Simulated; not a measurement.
# Simulated STM of V monolayer on Hf(0001), started ferromagnetic, part 2 of 2

Wanted: filled- and empty-state images of V monolayer on Hf(0001), started ferromagnetic.

Plane-wave DFT, PBE, built-in PAW (the session's first sound run).

So far. Step 2 (Relaxing the slab): The work function of the upper face is 3.53 eV.

In doubt: warnings of the run leave room for a lower electronic state (steps 3, 4), so energies may not be the lowest and differences between runs may mislead.

### Step 3. Images and spectra (continued)

Band density in the ca plane at fractional y = 0.000, with atoms of Hf and V within 0.2 Å of it.

Ten steps, logarithmic in the rise over the least value, from '0' (0.000 Å⁻³) to '9' (0.067 Å⁻³), each cell a mean:
```
65432223445444543211124689853110000000000000
44332223333343333221123466532100000000000000
33222222322332222222222233221000000000000000
32222222222332222222222222110000000000000000
32222222222332222222222222110000000000000000
33222222322332222221222233321000000000000000
44332223333343333221123466532100000000000000
65432223455444543211124689853110000000000000
75432223456445653211134799863210000000000000
54432223344343443211124578642100000000000000
43332223332343222221223344421100000000000000
32222222222332222222222222211000000000000000
32222222222332222222222112110000000000000000
32222222222332222222222222211000000000000000
43332223332343222221223345421100000000000000
54432223344344443211124578642100000000000000
75432223456445653211134799863210000000000000
```
Columns run along c (16.0 Å, from fractional 0.34 to 0.94 of the cell), rows up along a (6.4 Å). Atoms in or near the plane, at fractional coordinates: Hf at (0.50, 0.00), Hf at (0.50, 0.50), V at (0.68, 0.00), V at (0.68, 0.50).

Band density in the ca plane at fractional y = 0.000, with atoms of Hf and V within 0.2 Å of it.

Values in Å⁻³, 9 rows by 16 columns, each cell a mean:
```
0.03 0.01 0.01 0.02 0.03 0.02 0.01 0.01 0.11 0.23 0.01 0.00 0.00 0.00 0.00 0.00
0.02 0.01 0.01 0.01 0.02 0.01 0.01 0.02 0.02 0.02 0.01 0.00 0.00 0.00 0.00 0.00
0.02 0.01 0.01 0.01 0.02 0.01 0.01 0.02 0.02 0.02 0.01 0.00 0.00 0.00 0.00 0.00
0.03 0.01 0.01 0.02 0.03 0.02 0.01 0.01 0.08 0.15 0.01 0.00 0.00 0.00 0.00 0.00
0.03 0.01 0.01 0.03 0.03 0.03 0.01 0.01 0.16 0.41 0.01 0.00 0.00 0.00 0.00 0.00
0.02 0.01 0.01 0.02 0.03 0.01 0.01 0.01 0.05 0.07 0.01 0.00 0.00 0.00 0.00 0.00
0.02 0.02 0.01 0.01 0.02 0.01 0.01 0.02 0.02 0.01 0.00 0.00 0.00 0.00 0.00 0.00
0.02 0.01 0.01 0.01 0.03 0.01 0.01 0.01 0.03 0.04 0.01 0.00 0.00 0.00 0.00 0.00
0.03 0.01 0.01 0.03 0.03 0.03 0.01 0.01 0.14 0.35 0.01 0.00 0.00 0.00 0.00 0.00
```
Columns run along c (16.0 Å, from fractional 0.34 to 0.94 of the cell), rows up along a (6.4 Å). Atoms in or near the plane, at fractional coordinates: Hf at (0.50, 0.00), Hf at (0.50, 0.50), V at (0.68, 0.00), V at (0.68, 0.50).

By hand: a state at energy E under a flat barrier decays with κ = 0.512 √(barrier in eV) Å⁻¹. For the window at +0.05 V the mean barrier is 3.51 − (+0.03) = 3.48 eV, so κ = 0.96 Å⁻¹ for states at the zone centre; the fit gives 0.89 Å⁻¹. It is smaller, as where the barrier has not reached its full height so near the surface.

Over the biases and setpoints the corrugation runs from 0.0028 to 0.15 Å.

### Step 4. A changed input

A run with a changed input: it repeats the earlier run that gave the images with kpoints.mp_grid.grid from [12, 24, 1] to [3, 6, 1]; its output block differs too.

input.yaml

```yaml
crystal:
  lattice:
    - [6.4, 0.0, 0.0]
    - [1.6, 2.7712812921, 0.0]
    - [0.0, 0.0, 26.9338752]
  atoms:
    - { symbol: Hf, position: [0.0, 0.0, 0.3155877102] }
    - { symbol: Hf, position: [0.5, 0.0, 0.3155877102] }
    - { symbol: Hf, position: [0.33333333, 0.66666667, 0.4095660174] }
    - { symbol: Hf, position: [0.83333333, 0.66666667, 0.4095660174] }
    - { symbol: Hf, position: [-1.02e-08, 1.02e-08, 0.5036611093] }
    - { symbol: Hf, position: [0.4999999898, 1.02e-08, 0.5036611093] }
    - { symbol: Hf, position: [0.3333333131, 0.6666666869, 0.6016940558] }
    - { symbol: Hf, position: [0.8333333131, 0.6666666869, 0.6016940558] }
    - { symbol: V, position: [-1.77e-08, 1.77e-08, 0.6779653488], spin: 3.0 }
    - { symbol: V, position: [0.4999999823, 1.77e-08, 0.6779653488], spin: 3.0 }
magnetization:
  spin_polarized: true
kpoints:
  mp_grid: { grid: [3, 6, 1] }
hamiltonian:
  xc: pbe
scf:
  occupations: { method: fermi_dirac, width: 0.05 }
  convergence: { dr2_threshold: 1.0e-09 }
  n_extra_bands: 22
efield:
  axis: 3
  dipole_correction: true
  ramp_position: 0.97
  ramp_width: 0.06
output:
  band_densities: [{ e_range: [-0.4, 0] }, { e_range: [0, 0.4] }]
  write_potential: true
  write_density: true
  volumetric_format: npy
```

Run with:

```sh
$ dft run input.yaml --threads 4 --pin off --max-ram 6144MiB --backend cpu --events-out ev --progress --plain --runs-dir out
```

Wall time 38 s (4 threads of Intel Xeon 6975P-C (Granite Rapids), shared host); peak memory 2.2 GiB.

```tsv
quantity	this run	earlier run	difference
work function, upper face (eV)	3.481	3.507	-0.025
work function, lower face (eV)	4.319	4.373	-0.054
dipole along the normal (e·Å)	0.08211	0.08489	-0.0028
total moment (μB)	3.428	4.246	-0.82
decay constant at -0.4 V (Å⁻¹)	0.9603	0.9841	-0.024
corrugation at -0.4 V, setpoint from 3 Å (Å)	0.06380	0.1049	-0.041
corrugation at -0.4 V, setpoint from 3 Å, polarised tip (Å)	0.1407	0.09698	0.044
decay constant at +0.4 V (Å⁻¹)	0.8905	0.9212	-0.031
corrugation at +0.4 V, setpoint from 3 Å (Å)	0.1271	0.09420	0.033
```

What moves beyond 0.01 in its unit (for the dipole 0.5 % and 5e-5 e·Å, for corrugations under 0.1 Å a tenth of their size): total moment (-0.818 μB), dipole along the normal (-0.00278 e·Å), work function, lower face (-0.0537 eV), corrugation at -0.4 V, setpoint from 3 Å, polarised tip (+0.0438 Å) and corrugation at -0.4 V, setpoint from 3 Å (-0.0411 Å), among others.

The change shows in the results, which are not taken further.

### Step 5. A changed input

Another changed input: it repeats the earlier run that gave the images with scf.occupations.width from 0.05 removed, scf.occupations.method from fermi_dirac to tetrahedron_uncorrected and scf.n_extra_bands from 22 to 8; its output block differs too.

input.yaml: that of step 4 with these lines changed.

```diff
@@ -19,3 +19,3 @@
 kpoints:
-  mp_grid: { grid: [3, 6, 1] }
+  mp_grid: { grid: [12, 24, 1] }
 hamiltonian:
@@ -23,5 +23,5 @@
 scf:
-  occupations: { method: fermi_dirac, width: 0.05 }
+  occupations: { method: tetrahedron_uncorrected }
   convergence: { dr2_threshold: 1.0e-09 }
-  n_extra_bands: 22
+  n_extra_bands: 8
 efield:
```

Run time: 11 min. Hardware: 4 threads; peak memory 5.6 GiB; 43 min of CPU time.

Numbers from this step:

```
total moment                   : 4.863 μB
work function, upper face      : 3.522 eV
work function, lower face      : 4.405 eV
dipole along the normal        : 0.08651 e·Å
decay constant at -0.4 V       : 0.9887 Å⁻¹
decay constant at +0.4 V       : 0.8939 Å⁻¹
step between the vacuum levels : -0.8826 eV
```

Tip height over the top atom over a1 and a2. Constant current at the density 1.827e-04 e/Å^3, sample bias -0.4 V.

Ten even steps from '0' (2.95 Å) to '9' (3.06 Å):
```
22345666543223456665432
22346777653223456776543
32356787764323467787643
33356788865333467888754
33346899875433467898764
43346899986433457999865
43346799987533357899875
43235789987532346899975
53234689997532246899986
53223679997532235789986
53113578997532124689986
53112467887532113578886
53101357887531012467876
53100246777531001357776
53100135676531001246665
43100024566532000235665
43100013455432000134555
43210012344432100123444
33211112334332110123344
33221122333332211123333
33322222333333222223333
23333333332223333333322
22334444332223344444322
22345555432223445554432
```
Columns: a1 from 0 to 0.978; rows upwards: a2 from 0 to 0.958.

Tip height over the top atom over a1 and a2. Constant current at the density 1.772e-04 e/Å^3, sample bias -0.4 V, tip polarisation 0.4 along the up spin.

Ten even steps from '_' (2.955 Å) to '@' (3.053 Å):
```
....::==++******++--::....::--++******++==::..
....::==**######**==--....::==++**####**++--::
::..::==**##%%####++--::..::==++##%%%%##**==::
::::::==**##%%%%%%**==--::::==**##%%%%%%##++--
--::::==**%%@@@@%%##++--::::--++##%%@@%%##**==
--::::==**%%@@@@@@%%**==::::--++##@@@@@@%%**==
==::::--++##@@@@@@%%**==--::--++##%%@@@@@@##++
==--::--++##@@@@@@@@##++--::--==**%%@@@@@@##++
++--::::==**%%@@@@@@##++--::::==**%%@@@@@@%%**
++--::::--**##@@@@@@##++--::::--++##@@@@@@%%**
++--....--++##%%@@@@##**--::..::==**%%@@@@%%**
++--....::==**##%%%%##**--::....--++##%%%%%%**
++--..__..--++##%%%%##++--..__..::==**##%%##**
++--..____::==**######++--..____..--++######**
++--..____..--++******++--..____..::==******++
==--..______::==++**++++--::______::--++++**++
==--..______..--==++++==--::______..::==++++==
----::..____..::--======--::..____..::--======
----::........::----------::........::::------
::::::::....::::::::::::::::::......::::::::::
::::::::::::::::::::::::::::::::::::::::::::::
..::::------------::....::::------------::....
....::--========--::......::--========--::....
....::==++++++++==--......::--==++++++==--::..
```
Columns: a1 from 0 to 0.978; rows upwards: a2 from 0 to 0.958.

Tip height over the top atom over a1 and a2. Constant current at the density 3.669e-04 e/Å^3, sample bias +0.4 V.

Values in Å, 12 rows by 16 columns, each cell a mean:
```
3.053 3.045 3.020 2.994 2.982 2.994 3.019 3.045 3.053 3.041 3.016 2.991 2.983 2.998 3.026 3.047
3.043 3.042 3.023 3.000 2.984 2.988 3.007 3.032 3.043 3.039 3.021 2.996 2.983 2.990 3.013 3.034
3.027 3.029 3.018 3.001 2.985 2.982 2.994 3.015 3.027 3.028 3.017 2.997 2.983 2.984 2.998 3.016
3.007 3.011 3.007 2.996 2.984 2.979 2.984 2.997 3.007 3.011 3.005 2.993 2.983 2.980 2.987 2.998
2.988 2.990 2.990 2.987 2.983 2.980 2.981 2.985 2.988 2.991 2.990 2.986 2.982 2.980 2.981 2.985
2.978 2.974 2.973 2.976 2.980 2.984 2.985 2.981 2.977 2.973 2.973 2.976 2.981 2.984 2.984 2.981
2.978 2.967 2.961 2.966 2.977 2.990 2.994 2.989 2.977 2.965 2.961 2.968 2.980 2.991 2.994 2.988
2.991 2.972 2.957 2.959 2.976 2.996 3.008 3.004 2.989 2.967 2.956 2.961 2.980 2.999 3.009 3.004
3.010 2.986 2.963 2.959 2.975 3.002 3.020 3.023 3.008 2.980 2.961 2.960 2.980 3.005 3.023 3.022
3.030 3.007 2.977 2.964 2.976 3.004 3.029 3.039 3.029 2.999 2.974 2.965 2.980 3.008 3.033 3.039
3.046 3.026 2.994 2.974 2.978 3.004 3.032 3.049 3.045 3.019 2.990 2.972 2.981 3.008 3.037 3.049
3.054 3.040 3.010 2.984 2.980 3.000 3.029 3.051 3.053 3.034 3.006 2.982 2.982 3.004 3.035 3.052
```
Columns: a1 from 0 to 0.978; rows upwards: a2 from 0 to 0.958.

Tip height over the top atom over a1 and a2. Constant current at the density 3.789e-04 e/Å^3, sample bias +0.4 V, tip polarisation 0.4 along the up spin.

Ten even steps from '0' (2.94 Å) to '9' (3.07 Å):
```
99864223578998743224689
99864322468998753224579
99875322357898753223578
88865322356888753223467
77765322245777754222356
67665322234667653222345
56654322224556543222234
45544322223445543222233
33443322222334433222223
22332222222223322222222
22222222222222222222222
21111122222211111222222
21101122333211001223332
21000123343221000123433
32000023444321000134444
42100023555431000134555
53200023566542000135665
64210024577653100135676
75310024678764200135787
86421124678875310135788
97531123689986421135789
98642123689987521135799
99753223579997532235799
99863223579998642234789
```
Columns: a1 from 0 to 0.978; rows upwards: a2 from 0 to 0.958.

Site moment by atom:

```tsv
atom	site moment (μB)
Hf1	0.07
Hf2	0.07
Hf3	-0.03
Hf4	-0.03
Hf5	0.03
Hf6	0.03
Hf7	-0.06
Hf8	-0.06
V9	1.95
V10	1.95
```

```tsv
quantity	this run	earlier run	difference
work function, upper face (eV)	3.522	3.507	0.015
work function, lower face (eV)	4.405	4.373	0.032
dipole along the normal (e·Å)	0.08651	0.08489	0.0016
total moment (μB)	4.863	4.246	0.62
decay constant at -0.4 V (Å⁻¹)	0.9887	0.9841	0.0046
corrugation at -0.4 V, setpoint from 3 Å (Å)	0.1083	0.1049	0.0034
corrugation at -0.4 V, setpoint from 3 Å, polarised tip (Å)	0.09890	0.09698	0.0019
decay constant at +0.4 V (Å⁻¹)	0.8939	0.9212	-0.027
corrugation at +0.4 V, setpoint from 3 Å (Å)	0.1019	0.09420	0.0077
```

What moves beyond 0.01 in its unit (for the dipole 0.5 % and 5e-5 e·Å, for corrugations under 0.1 Å a tenth of their size): total moment (+0.618 μB), dipole along the normal (+0.00161 e·Å), work function, lower face (+0.0318 eV), decay constant at +0.4 V (-0.0273 Å⁻¹) and work function, upper face (+0.0154 eV).

### Step 6. What came out

```
work function                                                        : 3.51 eV
filled states, sample bias -0.05 V, setpoint the mean density at 3 Å : corrugation 0.15 Å, highest over V
filled states, sample bias -0.05 V, setpoint the mean density at 5 Å : corrugation 0.0100 Å, too flat to name a site
filled states, sample bias -0.4 V, setpoint the mean density at 3 Å  : corrugation 0.10 Å, highest over Hf
filled states, sample bias -0.4 V, setpoint the mean density at 5 Å  : corrugation 0.010 Å, highest over Hf
filled states, sample bias -1.2 V, setpoint the mean density at 3 Å  : corrugation 0.11 Å, highest over Hf
filled states, sample bias -1.2 V, setpoint the mean density at 5 Å  : corrugation 0.019 Å, highest over Hf
empty states, sample bias +0.05 V, setpoint the mean density at 3 Å  : corrugation 0.14 Å, highest over V
empty states, sample bias +0.05 V, setpoint the mean density at 5 Å  : corrugation 0.010 Å, highest over V
empty states, sample bias +0.4 V, setpoint the mean density at 3 Å   : corrugation 0.094 Å, highest over V
empty states, sample bias +0.4 V, setpoint the mean density at 5 Å   : corrugation 0.0079 Å, too flat to name a site
empty states, sample bias +1.2 V, setpoint the mean density at 3 Å   : corrugation 0.031 Å, highest over V
empty states, sample bias +1.2 V, setpoint the mean density at 5 Å   : corrugation 0.0028 Å, too flat to name a site
```

What this shows: The bright spots lie over V or, by bias and height, over Hf in the filled states and over V in the empty states, with corrugations from 0.0028 to 0.15 Å. Between 3 and 5 Å the density falls as exp(−2κz) with κ from 0.85 to 1.05 Å⁻¹, so the current drops by a factor of 5.5 to 8.1 per ångström. A spin-polarised tip changes the corrugation; over all biases run the largest change is from 0.031 to 0.065 Å. Windows of 0.1 eV or less hold few states of the mesh, so their images are sensitive to sampling. The Tersoff-Hamann model takes an s-wave tip and leaves out forces between tip and sample. The in-plane cell was held at the value typed in, not relaxed. The program found another magnetic order that lies lower in at least one run, so the order shown is not the ground state. Spin-orbit coupling is left out, which matters for the bands of elements this heavy. The program flags that a lower electronic or magnetic state may exist in some of these runs, so differences between them are in doubt.

[Logs are printed without paths, hosts, clocks, repeated set-up lines and the standing remarks that a program may print on its own settings, such as how far it seeks lower states.]

[Hosts, paths, dates, database ids (printed as entryN), source tags and the programs' standing remarks are cut or masked in the printed files.]
